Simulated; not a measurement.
# Phonon-limited resistivity of MgTi in the Bh ordering, part 2 of 4

Aim: how strongly do electrons couple to phonons in MgTi in the Bh ordering, and what resistivity does that give?

DFT PBEsol, scalar-relativistic, plane waves, PAW.

So far. Step 2 (Relaxation): The largest force is now zero by symmetry and the largest stress component 0.0035 GPa.

The structure was built from a prototype and need not be the compound's stable phase.

**3. Relaxing cell and atoms**

The relaxation is repeated from the new cell as a check.

input.yaml

```yaml
crystal:
  lattice:
    - [2.8716409276, 0.0, 0.0]
    - [-1.4358204638, 2.4869139938, 0.0]
    - [0.0, 0.0, 5.1958702127]
  atoms:
    - { symbol: Mg, position: [0.3333333333, 0.6666666667, 0.25] }
    - { symbol: Ti, position: [0.6666666667, 0.3333333333, 0.75] }
kpoints:
  mp_grid: { grid: [12, 12, 6] }
hamiltonian:
  xc: pbesol
scf:
  occupations: { method: gaussian, width: 0.1 }
output:
  forces: true
  stress: true
  eigenvalues: true
  write_density: true
  write_potential: true
  elf: true
  volumetric_format: npy
relax:
  adjacent_minimum: "off"
  f_tol: 0.005
  max_steps: 80
  cell: { stress_tol: 0.05 }
```

On the command line:

```sh
> dft run input.yaml --threads 4 --pin off --max-ram 8192MiB --backend cpu --events-out ev --progress --plain --runs-dir out
```

Numbers of over 12 decimals in the logs are rounded to 6 here.

The log of the run:

```text
[the first part of the log is left out]
  E_xc         = -125.012970
  E_vxc        = -158.217971  (∫ρ·V_xc dr)
  E_paw        = -1303.329582  (= ΣΔE_a)
  E_vpaw       = -196.313703  (= ΣTr[D̂ρ^β])
  E_aug_tail   = 0.000107  (compensation charges beyond the density's cutoff)
  E_ewald      = -1902.435444
  E_core_change = 0.198247  (= ΣΔE_core)
  E_smearing   = -0.010960  (= −TS)
  E_closure    = 0.000000  (closes the sum)
  Σ components = -4385.497604   (vs F -4385.497604, Δ=0.00e0)
[...]
--- Stress (GPa, compression-positive) ---
       -0.002762      -0.000000       0.000000
       -0.000000      -0.002762       0.000000
        0.000000       0.000000       0.003501
  P = ⅓ Tr σ = -0.0007 GPa (-0.007 kbar)
--- Band table (eV; the first three rows and the last of 76) ---
[...]
--- Relaxed structure (1 steps of the walk, 1 accepted, 1 SCFs on fresh bases) ---
[...]
cell:  # Å, volume = 37.1064 Å³
    - [2.871641, 0.0, 0.0]
    - [-1.435820, 2.486914, 0.0]
    - [0.0, 0.0, 5.1958702127]
  atoms:
    - { symbol: Mg, position: [0.333333, 0.666667, 0.25] }
    - { symbol: Ti, position: [0.666667, 0.333333, 0.75] }
```

Run time: 1.9 s. Hardware: 4 threads of Intel Xeon Platinum 8488C (Sapphire Rapids), shared host; peak memory 0.43 GiB; 6.5 s of CPU time.

Little changed from the start: no atom moved by 0.005 Å and no cell edge by 0.1 %.

Valence density in the ac plane at fractional y = 0.333, with atoms of Ti within 0.2 Å of it. It is the smooth field of the valence electrons, not physical close to the nuclei.

Ten steps, logarithmic in the rise over the least value, from '_' (0 e/Å³) to '@' (10 e/Å³):
```
________________..........____
____________....::------::....
..________..::--++******++--::
....____....--++##%%%%%%##++--
::........::==##%%@@@@@@%%##==
--........--++##@@@@@@@@@@##++
--........--++##@@@@@@@@@@##++
::........::==##%%@@@@@@%%##==
....____....--++##%%%%%%##++--
..________..::--++******++--::
____________....::------::....
________________..........____
______________________________
______________________________
______________________________
______________________________
______________________________
______________________________
____....______________________
____....______________________
______________________________
______________________________
______________________________
______________________________
______________________________
______________________________
```
Columns run along a (2.9 Å), rows up along c (5.2 Å). Atoms in or near the plane, at fractional coordinates: Ti at (0.67, 0.75).

Electrostatic potential energy in the ac plane at fractional y = 0.333, with atoms of Ti within 0.2 Å of it. With pseudopotentials it is smooth inside the atoms' cores, unlike the true potential.

Ten even steps from '_' (-28 eV) to '@' (11 eV):
```
@@@@@@@@@@@@@@@@%%%%%%%%%%@@@@
@@@@@@@@@@@@%%##**++++++**##%%
%%@@@@@@@@%%##++--::::::--++##
%%@@@@@@@@%%++--..______..--++
##%%@@@@%%##==..__________..==
**%%@@@@%%**--..__________..--
**%%@@@@%%**--..__________..--
##%%@@@@%%##==..__________..==
%%@@@@@@@@%%++--..______..--++
%%@@@@@@@@%%##++--::::::--++##
@@@@@@@@@@@@%%##**++++++**##%%
@@@@@@@@@@@@@@@@%%%%%%%%%%@@@@
@@@@@@@@@@@@@@@@@@@@@@@@@@@@@@
@@@@@@@@@@@@@@@@@@@@@@@@@@@@@@
@@@@@@@@@@@@@@@@@@@@@@@@@@@@@@
@@%%%%%%%%@@@@@@@@@@@@@@@@@@@@
%%%%%%%%%%%%@@@@@@@@@@@@@@@@@@
%%########%%%%@@@@@@@@@@@@@@%%
####****####%%@@@@@@@@@@@@@@%%
####****####%%@@@@@@@@@@@@@@%%
%%########%%%%@@@@@@@@@@@@@@%%
%%%%%%%%%%%%@@@@@@@@@@@@@@@@@@
@@%%%%%%%%@@@@@@@@@@@@@@@@@@@@
@@@@@@@@@@@@@@@@@@@@@@@@@@@@@@
@@@@@@@@@@@@@@@@@@@@@@@@@@@@@@
@@@@@@@@@@@@@@@@@@@@@@@@@@@@@@
```
Columns run along a (2.9 Å; values clipped at the 3rd and 97th percentile), rows up along c (5.2 Å). Atoms in or near the plane, at fractional coordinates: Ti at (0.67, 0.75).

ELF in the ac plane at fractional y = 0.333, with atoms of Ti within 0.2 Å of it. It is the smooth field of the valence electrons, not physical close to the nuclei.

Ten even steps from '_' (0.00) to '@' (0.67):
```
==**####**==::..............::
::==****==::....::--==--::....
..--++++--....--**%%@@%%**--..
..::====::..--**@@@@@@@@@@**--
::::----::::++@@%%**==**%%@@++
--::----::--##@@##..__..##@@##
--::----::--##@@##..__..##@@##
::::----::::++@@%%**==**%%@@++
..::====::..--**@@@@@@@@@@**--
..--++++--....--**%%@@%%**--..
::==****==::....::--==--::....
==**####**==::..............::
**##%%%%##**++----::::::----++
##############**++++++++++**##
**++++++++**##################
==::::::::==**##%%%%%%%%%%##**
....____....==**%%@@@@@@%%**==
..________..::++%%@@@@@@%%++::
____....____..==##@@@@@@##==..
____....____..==##@@@@@@##==..
..________..::++%%@@@@@@%%++::
....____....==**%%@@@@@@%%**==
==::::::::==**##%%%%%%%%%%##**
**++++++++**##################
##############**++++++++++**##
**##%%%%##**++----::::::----++
```
Columns run along a (2.9 Å), rows up along c (5.2 Å). Atoms in or near the plane, at fractional coordinates: Ti at (0.67, 0.75).

The largest force is now zero by symmetry and the largest stress component 0.0035 GPa.

**4. Relaxing tightly for phonons**

No force is left; the cell is relaxed once more with another smearing and tight thresholds.

input.yaml, the sections that differ from step 3:

```yaml
scf:
  occupations: { method: methfessel_paxton, width: 0.2 }
output:
  forces: true
  stress: true
  eigenvalues: true
relax:
  adjacent_minimum: "off"
  f_tol: 0.001
  max_steps: 60
  cell: { stress_tol: 0.01 }
# crystal, kpoints, hamiltonian: as in step 3
```

The log of the run:

```text
[the first part of the log is left out]
  E_xc         = -125.027722
  E_vxc        = -158.237789  (∫ρ·V_xc dr)
  E_paw        = -1303.334794  (= ΣΔE_a)
  E_vpaw       = -196.322492  (= ΣTr[D̂ρ^β])
  E_aug_tail   = 0.000109  (compensation charges beyond the density's cutoff)
  E_ewald      = -1902.938894
  E_core_change = 0.198247  (= ΣΔE_core)
  E_smearing   = 0.001513  (= −TS)
  E_closure    = 0.000000  (closes the sum)
  Σ components = -4385.492075   (vs F -4385.492075, Δ=0.00e0)
[...]
--- Stress (GPa, compression-positive) ---
        0.002897      -0.000000       0.000000
       -0.000000       0.002897       0.000000
        0.000000       0.000000       0.006810
  P = ⅓ Tr σ = 0.0042 GPa (0.042 kbar)
--- Band table (eV; the first three rows and the last of 76) ---
[...]
--- Relaxed structure (3 steps of the walk, 3 accepted, 1 SCFs on fresh bases) ---
[...]
cell:  # Å, volume = 37.0716 Å³
    - [2.869620, 0, 0.0]
    - [-1.434810, 2.485163, 0.0]
    - [0.0, 0.0, 5.198303]
  atoms:
    - { symbol: Mg, position: [0.333333, 0.666667, 0.25] }
    - { symbol: Ti, position: [0.666667, 0.333333, 0.750000] }
```

Elapsed: 3.1 s, on 4 threads; peak memory 0.44 GiB; 11 s of CPU time.

Little changed from the start: no atom moved by 0.005 Å and no cell edge by 0.1 %.

This step gave:

| Quantity | Value |
| --- | --- |
| pressure | 0.004201 GPa |
| volume per atom | 18.54 Å³ |

The largest force is now zero by symmetry and the largest stress component 0.0068 GPa, small enough for phonons.

**5. Phonons by linear response: q 2×2×1, k 6×6×3**

Couplings are defined for a stable lattice alone, so phonons come first.

input.yaml

```yaml
crystal:
  lattice:
    - [2.8696195213, 0.0, 0.0]
    - [-1.4348097607, 2.4851634047, 0.0]
    - [0.0, 0.0, 5.1983026886]
  atoms:
    - { symbol: Mg, position: [0.3333333333, 0.6666666667, 0.25] }
    - { symbol: Ti, position: [0.6666666667, 0.3333333333, 0.75] }
kpoints:
  mp_grid: { grid: [6, 6, 3] }
hamiltonian:
  xc: pbesol
scf:
  occupations: { method: methfessel_paxton, width: 0.2 }
output:
  eigenvalues: true
phonons:
  method: dfpt
  qmesh: [2, 2, 1]
  temperatures: { t_max: 1000, t_step: 50 }
  qpath:
    path:
      - [[0.0, 0.0, 0.0], [0.5, 0.0, 0.0], [0.33333333, 0.33333333, 0.0], [0.0, 0.0, 0.0], [0.0, 0.0, 0.5], [0.5, 0.0, 0.5], [0.33333333, 0.33333333, 0.5], [0.0, 0.0, 0.5]]
      - [[0.5, 0.0, 0.5], [0.5, 0.0, 0.0]]
      - [[0.33333333, 0.33333333, 0.5], [0.33333333, 0.33333333, 0.0]]
    npoints: 10
```

The log of the run:

```text
[...]
Crystal: 2 atoms, lattice volume = 37.072 Å³
Basis set: ecut = 420 eV, 725 PW (Γ), exchange–correlation on 40×40×72 points (8 copies of the dense FFT grid, shifted against one another)
Bands: 15, of which v1, the nominal top of the filled ones, is band 11 counted from 1 (10 counted from 0)
Symmetry: 12 space group operations
k-points: 14 of 108 (time reversal used)
[...]
SCF iter   1: F=—  HF=-4385.487617 eV  |F-HF|=—  |Δ(HF+E_count)|=         —  Δρ=3.68e-3  dr2=6.28e-3  ethr=1.77e-3  ⟨swp⟩=4.9  Hψ=918  notcnv=0
[...]
SCF iter   8: F=-4385.484749 eV  HF=-4385.484749 eV  |F-HF|=3.64e-12  |Δ(HF+E_count)|=  8.19e-12  S|Δr|=    0.00e0  Δρ=1.85e-7  dr2=7.38e-12  ethr=1.00e-12  ⟨swp⟩=4.9  Hψ=1067  notcnv=0
SCF 1 converged in 8 iterations: F = -4385.484749 eV  dr2 = 7.38e-12
[...]
phonons: the bands overlap, so this run is a metal and interpolates without the dipole-dipole term. If the crystal is really an insulator or semiconductor, its LO-TO splitting is missing
NSCF: frozen V_eff on 14 k-points
[...]
DFPT response loops at q = (0, 0, 0) (fractional): preconditioner auto → Kerker (q_TF=auto, 2.501 Å⁻¹) (partly filled bands, converged f_vac=0.000); β = 1.00, the filter's whole step (`scf.mixing.beta` (0.50) is not read by the response loops under this deck's `scf.mixing.preconditioner`; to damp them name `kerker` or `kerker_dos`, under which they read `scf.mixing.beta`, and type it under 1.00, their step now; both keys bind the ground state too); Broyden in place of MSR1
[...]
SCF converged after 8 iterations
Stability not checked: this state was not tested for a lower state beside it, because cold or Methfessel-Paxton smearing, or corrected tetrahedra, fill the levels in a way that the test cannot read (fill_not_monotonic; see scf.lower_state_search)
Free energy (F): -4385.484749 eV
[...]
Internal energy: -4385.485381 eV  (E = F + TS)
E sigma→0 (E₀):  -4385.484907 eV
Entropy (-TS):   0.000631 eV (0.316 meV/atom)
Fermi energy:    9.602951 eV
[...]
--- Band table (eV; the first three rows and the last of 14) ---
  k-point 0: bands = [... 7 lower, -22.8028, 2.7979, 7.2844, 8.3025, 10.8004, 10.8004, 12.3284, 12.3284]
  k-point 1: bands = [... 7 lower, -22.8028, 3.4170, 5.4920, 8.9513, 10.8010, 10.8010, 12.3164, 12.3164]
  k-point 2: bands = [... 7 lower, -22.8365, 3.5059, 7.9812, 8.3957, 10.3052, 11.3447, 12.1730, 12.4477]
  k-point 13: bands = [... 7 lower, -23.1269, 8.9959, 9.2267, 9.4843, 9.6038, 10.0183, 11.9825, 12.8615]
--- Phonons (Γ-DFPT): 4 representative perturbations + reference (Σ response iterations 12) ---
  ASR residual: 3.964e-5 → 0.000e0 eV/Å²; symmetrization residual: 6.182e-6 eV/Å²
  ASR residual per site (eV/Å²): 3.34e-5 3.96e-5
  Γ frequencies (cm⁻¹): 0.00 0.00 0.00 120.84 120.84 264.89
--- Phonons (arbitrary-q DFPT): 2 irreducible q on the 2×2×1 mesh ---
  q = [0.0000, 0.0000, 0.0000] (star 1, of the zone-centre solve; hermiticity 2.97e-6, symmetrization 1.81e-11): -0.00 0.00 0.00 120.84 120.84 264.89
  q = [0.0000, -0.5000, 0.0000] (star 3, 6 solved perturbations on 26 of 108 k-point pairs; hermiticity 2.28e-5, symmetrization 1.19e-5): -244.20 84.13 98.46 206.09 223.58 367.13
  sum rule: each row above includes the acoustic sum rule's correction from the zone centre's row sums; it moved no ω² by more than (0.61 cm⁻¹)²
  mesh force constants: q→R imaginary residual 8.99e-18; ASR residual 3.964e-5 → 0.000e0 eV/Å²; symmetrization residual 5.329e-15 eV/Å²
  interpolated dispersion: 93 rows × 6 modes
  density of states and harmonic sums: on the 26×26×12 q-mesh, interpolated from the force constants of a 2×2×1 supercell (no non-analytic term)
  largest difference from the sums on the solved wave vectors: F 5.40e-2 eV, S 7.71e-5 and C_V 2.36e-5 eV/K
  zero-point energy: 0.054726 eV/cell   skipped modes (ω ≤ 0): 591, of them read as no rigid motion or as one in doubt: 588 (1.231e0 modes/cell left out, lowest -244.20 cm⁻¹)   left out of the sums: 2.05e-1 of the cell's modes: C_V's classical limit lies that fraction below 3 k_B per atom; for a crystal, a wire or a layer, F and S can be off by more, and a phonons.interpolated_qmesh denser along its periods is the remedy for the sampling
```

The job ended after 3.3 s (4 threads; peak memory 0.47 GiB).

This step gave:

```yaml
share_of_imaginary_modes_in_the_plain_interpolation_between_solved_wavevectors: 0.2042
highest_frequency_solved_or_plainly_interpolated: 367.1 cm⁻¹
```

Solved on the 2×2×1 mesh alone; all other wavevectors are interpolated, and an axis with one point has no dispersion of its own. Phonon branches along the path, in cm⁻¹:

```csv
point,branch 1,branch 2,branch 3,branch 4,branch 5,branch 6
Γ,0,0,0,121,121,265
halfway,-167,51,63,178,242,270
M,-244,84,98,206,224,367
halfway,-224,-56,113,196,257,354
K,-168,-166,135,178,317,317
halfway,-178,47,63,200,234,288
Γ,0,0,0,121,121,265
halfway,43,43,95,113,113,247
A,70,70,98,98,154,216
halfway,-165,90,146,166,200,269
L,-244,107,137,183,214,367
halfway,-224,-39,136,181,254,354
H,-166,-166,135,178,317,317
halfway,-176,67,144,194,196,287
A,70,70,98,98,154,216
jump to L,-244,107,137,183,214,367
halfway,-244,95,116,197,219,367
M,-244,84,98,206,224,367
jump to H,-166,-166,135,178,317,317
halfway,-167,-166,135,178,317,317
K,-168,-166,135,178,317,317
```

The phonon branches as a text plot (rows in cm⁻¹):

```
    354 |      ******                    ******          ****
    329 |     *      ****               *      ****          ****
    303 |    *       **  *                     **  *
    278 |           *  *  *            *      *  *  *
    252 |****      *    *  *******           *    *  *
    227 |   *******      **       **  *    **      *    * ***
    202 |  * ** ****   ** * *       *******        ***** ****
    176 |           ***    * *       * * **********  *   *   ****
    151 | ***               *     ********        *******
    125 |**        *****     ****  ***    ********     ****  ****
    100 |      ****     *        ***   *****            *****
     74 |    *****       **       *****     *       *****   *
     49 |  **     *       ****  ** *               *    *
     23 |***                *****
     -2 |*               *    **
    -28 |*                    *     *        *
    -53 | *        *                              *    *
    -79 |               *    *
   -104 |  *        *  *    *        *        *  *    *
   -130 |   *         *               *         *
   -155 |            *     *           *       *     *       ****
   -181 |            **   *                    **   *
   -206 |    **     *  ***              *     *  ***
   -231 |      *****                     *****           ****
         Γ       M   K         Γ   A       L   H        A|L M|H K
```

Lowest modes at the softest wavevector of the mesh. The modes at q = (0.500, 0.500, 0.000) (shares of kinetic energy by element, %) (negative means imaginary):

```csv
mode,frequency (cm⁻¹),Mg %,Ti %
1,-244.2,0,100
2,84.1,10,90
3,98.5,28,72
4,206.1,72,28
5,223.6,90,10
6,367.1,100,0
```

Displacements in mode 1 (-244.2 cm⁻¹), the largest set to 1, in the home cell:
```
Mg1  0.02 -0.01  0.00
Ti2 -1.00  0.58  0.00
```

Displacements in mode 6 (367.1 cm⁻¹), the largest set to 1, in the home cell:
```
Mg1 -1.00  0.58  0.00
Ti2 -0.01  0.01  0.00
```

Among the solved wavevectors the lowest mode, translations apart, is -244 cm⁻¹, imaginary.

(Part 2 of 4 ends here.)

[Logs are printed without paths, hosts, clocks, repeated set-up lines and the standing remarks that a program may print on its own settings, such as how far it seeks lower states.]

[Hosts, paths, dates, database ids (printed as entryN), source tags and the programs' standing remarks are cut or masked in the printed files.]
